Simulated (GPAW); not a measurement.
# CdBr2 (1T monolayer): sheet polarisability

Wanted: the sheet polarisability of CdBr2 (1T monolayer), with cost.

Program: GPAW 26.7.0. Level of theory: LDA and many-body steps on it, plane waves. Results are calculated unless marked as measured.

This is a report of a sequence of runs, with most program output left out.

## (1) The structure

The cell holds 3 atoms: 1 Cd and 2 Br. Cell: a = 3.900 Å, b = 3.900 Å, c = 14.100 Å, α = 90.0°, β = 90.0°, γ = 120.0°. Vacuum lies along c.

Structure file:

```xyz
3
Lattice="3.9001 0.0000 0.0000 -1.9500 3.3776 0.0000 0.0000 0.0000 14.1000" Properties=species:S:1:pos:R:3
Cd    0.0000    0.0000    7.0500
Br    0.0000    2.2517    8.6019
Br    1.9500    1.1259    5.4981
```

The structure was relaxed with LDA. The runs that relaxed it are not among those shown.

## (2) Empty states on the mesh, 15×15×1 mesh, 247 bands

This step: GPAW 26.7.0; DFT, LDA, plane waves, PAW.

The sums over transitions need many empty states on a uniform mesh; this step solves for them.

Contents of run.py:

```python
import json
import numpy as np
from gpaw.mpi import world
from gpaw import GPAW

calc = GPAW('gs.gpw').fixed_density(kpts={'size': (15, 15, 1), 'gamma': True},
    nbands=288,
    convergence={'bands': 247},
    txt='nscf.txt')
calc.write('full.gpw', mode='all')
res = {}
kpts = calc.get_ibz_k_points()
res['kpts'] = kpts
res['eigenvalues'] = [calc.get_eigenvalues(kpt=k) for k in range(len(kpts))]
res['n_electrons'] = calc.get_number_of_electrons()

if world.rank == 0:
    with open('result.json', 'w') as f:
        json.dump(res, f, default=lambda x: x.tolist())
```

Launch:

```sh
> mpirun -n 4 gpaw python run.py
```

The job ended after 5 min (4 MPI ranks of Arm Neoverse V1, shared host; peak memory 1.5 GiB).

Numbers from this step:

```yaml
gap: 3.257 eV
k_of_the_valence_top: 0, 0, 0
k_of_the_conduction_bottom: 0, 0, 0
least_direct_gap: 3.257 eV
k_points_computed: 27
lowest_point_of_the_top_converged_band_above_the_valence_top: 66.4467 eV
```

On this mesh the gap is 3.257 eV.

## (3) RPA response

The response function is computed on a frequency grid, with local fields up to the given cutoff.

This step: linear response, RPA, on LDA, plane waves, PAW.

Contents of run.py:

```python
import json
import numpy as np
from gpaw.mpi import world
from gpaw.response.df import DielectricFunction

df = DielectricFunction('full.gpw',
    ecut=50,
    nbands=247,
    eta=0.2,
    frequencies={'type': 'nonlinear', 'domega0': 0.05, 'omega2': 10.0},
    intraband=False,
    truncation='2D',
    txt='df.txt')
res = {'optical': {}, 'eels': []}
for d in 'x':
    y0, y = df.get_polarizability(direction=d, xc='RPA', filename=None)
    res['optical'][d] = [y0.real, y0.imag, y.real, y.imag]
res['w'] = df.get_frequencies()
for q_c in [[0.0666666667, 0, 0], [0.2, 0, 0], [0.4666666667, 0, 0], [0.8, 0, 0], [1.2, 0, 0]]:
    res['eels'].append(df.get_eels_spectrum(q_c=q_c, xc='RPA', filename=None))

if world.rank == 0:
    with open('result.json', 'w') as f:
        json.dump(res, f, default=lambda x: x.tolist())
```

Launch:

```sh
> mpirun -n 4 gpaw python run.py
```

Run time: 3.4 min. Hardware: 4 MPI ranks; peak memory 2.7 GiB.

Numbers from this step:

```
static polarisability of the sheet (Å) : 1.647
the same without local fields          : 1.930
```

The static value is 1.65.

RPA, broadening 0.2 eV. Im polarisability of the sheet against photon energy; read off at these points:

```
photon energy (eV)  xx, no local fields (Å)  xx, local fields (Å)
               0.0                        0                     0
               1.0                   0.0194                0.0165
               2.0                   0.0490                0.0420
               3.0                    0.132                 0.115
               4.0                     1.07                 0.989
               5.0                     1.95                  1.56
               6.0                     4.09                  3.43
               6.2                     4.59                  3.97
               7.0                     2.63                  2.43
               8.0                     2.51                  1.81
               8.2                     2.53                  1.88
               9.0                     2.36                  1.76
              10.0                     2.03                  1.56
              11.0                     1.28                  1.18
              12.0                    0.969                 0.893
              13.0                    0.711                 0.645
              14.0                    0.644                 0.615
              15.0                    0.584                 0.500
              16.0                    0.431                 0.403
              17.0                    0.354                 0.330
              18.0                    0.292                 0.247
              19.0                    0.275                 0.260
              20.0                    0.283                 0.284
              21.0                    0.209                 0.259
              22.0                    0.181                 0.224
              23.0                    0.158                 0.198
              24.0                    0.137                 0.181
              25.0                    0.129                 0.172
              26.0                    0.112                 0.172
              27.0                    0.102                 0.148
              28.0                   0.0950                 0.141
              29.0                   0.0886                 0.153
              30.0                   0.0880                 0.145
              31.0                   0.0764                 0.130
              32.0                   0.0686                 0.116
              33.0                   0.0630                 0.097
              34.0                   0.0536                0.0842
              35.0                   0.0548                0.0767
              36.0                   0.0528                0.0710
              37.0                   0.0521                0.0665
              38.0                   0.0458                0.0589
              39.0                   0.0396                0.0508
```

## (4) RPA response, local-field cutoff (15×15×1 mesh, 247 bands, screening to 100 eV, broadening 0.2 eV)

run.py, as its differences from that of step 3:

```diff
@@ -6,3 +6,3 @@
 df = DielectricFunction('full.gpw',
-    ecut=50,
+    ecut=100,
     nbands=247,
@@ -18,3 +18,3 @@
 res['w'] = df.get_frequencies()
-for q_c in [[0.0666666667, 0, 0], [0.2, 0, 0], [0.4666666667, 0, 0], [0.8, 0, 0], [1.2, 0, 0]]:
+for q_c in [[0.4666666667, 0, 0]]:
     res['eels'].append(df.get_eels_spectrum(q_c=q_c, xc='RPA', filename=None))
```

Launch:

```sh
> mpirun -n 4 gpaw python run.py
```

Elapsed: 1.8 min, on 4 MPI ranks; peak memory 13 GiB; 7.3 min of CPU time.

This step gave:

- static polarisability of the sheet (Å): 1.626
- the same without local fields: 1.930

The static value is 1.63.

RPA, broadening 0.2 eV. Im polarisability of the sheet against photon energy; read off at these points:

```
photon energy (eV)  xx, no local fields (Å)  xx, local fields (Å)
               0.0                        0                     0
               1.0                   0.0194                0.0160
               2.0                   0.0490                0.0403
               3.0                    0.132                 0.109
               4.0                     1.07                 0.916
               5.0                     1.95                  1.45
               6.0                     4.09                  3.33
               6.2                     4.59                  3.94
               7.0                     2.63                  2.53
               8.0                     2.51                  1.84
               8.2                     2.53                  1.91
               9.0                     2.36                  1.81
              10.0                     2.03                  1.55
              11.0                     1.28                  1.17
              12.0                    0.969                 0.891
              13.0                    0.711                 0.643
              14.0                    0.644                 0.612
              15.0                    0.584                 0.496
              16.0                    0.431                 0.407
              17.0                    0.354                 0.333
              18.0                    0.292                 0.247
              19.0                    0.275                 0.260
              20.0                    0.283                 0.285
              21.0                    0.209                 0.262
              22.0                    0.181                 0.227
              23.0                    0.158                 0.198
              24.0                    0.137                 0.179
              25.0                    0.129                 0.171
              26.0                    0.112                 0.171
              27.0                    0.102                 0.148
              28.0                   0.0950                 0.140
              29.0                   0.0886                 0.151
              30.0                   0.0880                 0.144
              31.0                   0.0764                 0.129
              32.0                   0.0686                 0.114
              33.0                   0.0630                0.0952
              34.0                   0.0536                0.0825
              35.0                   0.0548                0.0757
              36.0                   0.0528                0.0706
              37.0                   0.0521                0.0663
              38.0                   0.0458                0.0585
              39.0                   0.0396                0.0506
```

## (5) RPA response, fewer bands (15×15×1 mesh, 15 bands, screening to 50 eV, broadening 0.2 eV)

run.py, as its differences from that of step 4:

```diff
@@ -6,4 +6,4 @@
 df = DielectricFunction('full.gpw',
-    ecut=100,
-    nbands=247,
+    ecut=50,
+    nbands=15,
     eta=0.2,
@@ -18,3 +18,3 @@
 res['w'] = df.get_frequencies()
-for q_c in [[0.4666666667, 0, 0]]:
+for q_c in []:
     res['eels'].append(df.get_eels_spectrum(q_c=q_c, xc='RPA', filename=None))
```

Launch:

```sh
> mpirun -n 4 gpaw python run.py
```

The job ended after 5.1 s (4 MPI ranks; peak memory 1.3 GiB).

This step gave:

| Quantity | Value |
| --- | --- |
| static polarisability of the sheet (Å) | 1.095 |
| the same without local fields | 1.156 |

## (6) RPA response, scissors (15×15×1 mesh, 247 bands, screening to 50 eV, broadening 0.2 eV)

run.py, as its differences from that of step 5:

```diff
@@ -7,3 +7,3 @@
     ecut=50,
-    nbands=15,
+    nbands=247,
     eta=0.2,
@@ -12,2 +12,3 @@
     truncation='2D',
+    eshift=1.0,
     txt='df.txt')
```

Launch:

```sh
> mpirun -n 4 gpaw python run.py
```

It took 24 s on 4 MPI ranks; peak memory 2.4 GiB; 95 s of CPU time.

This step gave:

```yaml
static_polarisability_of_the_sheet_a: 1.451
the_same_without_local_fields: 1.689
```

The static value is 1.45.

## (7) RPA response, no empty band (15×15×1 mesh, 13 bands, screening to 30 eV, broadening 0.2 eV)

run.py, as its differences from that of step 6:

```diff
@@ -6,4 +6,4 @@
 df = DielectricFunction('full.gpw',
-    ecut=50,
-    nbands=247,
+    ecut=30,
+    nbands=13,
     eta=0.2,
@@ -12,3 +12,2 @@
     truncation='2D',
-    eshift=1.0,
     txt='df.txt')
```

Launch:

```sh
> mpirun -n 4 gpaw python run.py
```

The job ended after 4.4 s (4 MPI ranks; peak memory 1.1 GiB).

This step gave:

- static polarisability of the sheet (Å): 0
- the same without local fields: 0

The run ended normally, though the input holds a fault or crude settings.

The fault put into this input: no empty band.

## (8) The runs together

Times are wall times on 4 MPI ranks of Arm Neoverse V1, shared host, good to a factor of about two.

The polarisability of a sheet is α = (ε − 1) L / 4π, with L the height of the cell, and does not depend on L.

```
                                                                                               run  static polarisability (Å)  without local fields     time
                                                                                      RPA response                       1.65                  1.93  3.4 min
RPA response, local-field cutoff (15×15×1 mesh, 247 bands, screening to 100 eV, broadening 0.2 eV)                       1.63                  1.93  1.8 min
         RPA response, fewer bands (15×15×1 mesh, 15 bands, screening to 50 eV, broadening 0.2 eV)                       1.10                  1.16    5.1 s
           RPA response, scissors (15×15×1 mesh, 247 bands, screening to 50 eV, broadening 0.2 eV)                       1.45                  1.69     24 s
```

## (9) What came out

```yaml
rpa_response: static polarisability (Å) 1.65
rpa_response_local_field_cutoff_15x15x1_mesh_247_bands_screening_to_100_ev_broadening_0p2_ev: static polarisability (Å) 1.63
rpa_response_fewer_bands_15x15x1_mesh_15_bands_screening_to_50_ev_broadening_0p2_ev: static polarisability (Å) 1.10
rpa_response_scissors_15x15x1_mesh_247_bands_screening_to_50_ev_broadening_0p2_ev: static polarisability (Å) 1.45
```

In the optical limit the electronic static polarisability (Å) is 1.65, against 1.93 without local fields. RPA response, local-field cutoff (15×15×1 mesh, 247 bands, screening to 100 eV, broadening 0.2 eV): static polarisability (Å) = 1.63. RPA response, fewer bands (15×15×1 mesh, 15 bands, screening to 50 eV, broadening 0.2 eV): static polarisability (Å) = 1.10. RPA response, scissors (15×15×1 mesh, 247 bands, screening to 50 eV, broadening 0.2 eV): static polarisability (Å) = 1.45. ε(0) converges slowly with a Γ-centred mesh, and this one is not shown settled. Unless a shift is named, the levels are those of the density functional, and only a kernel with a long-range part can bind an exciton.

[Paths, hosts, dates, memory and timing lines, banners, echoed tables and standing remarks are left out of the program output.]

[Logs are printed without paths, hosts, clocks, repeated set-up lines and the standing remarks that a program may print on its own settings, such as how far it seeks lower states.]

[Runs of the session that timed out or met a known fault of the program may be left out.]

[Hosts, paths, dates, database ids (printed as entryN), source tags and the programs' standing remarks are cut or masked in the printed files.]
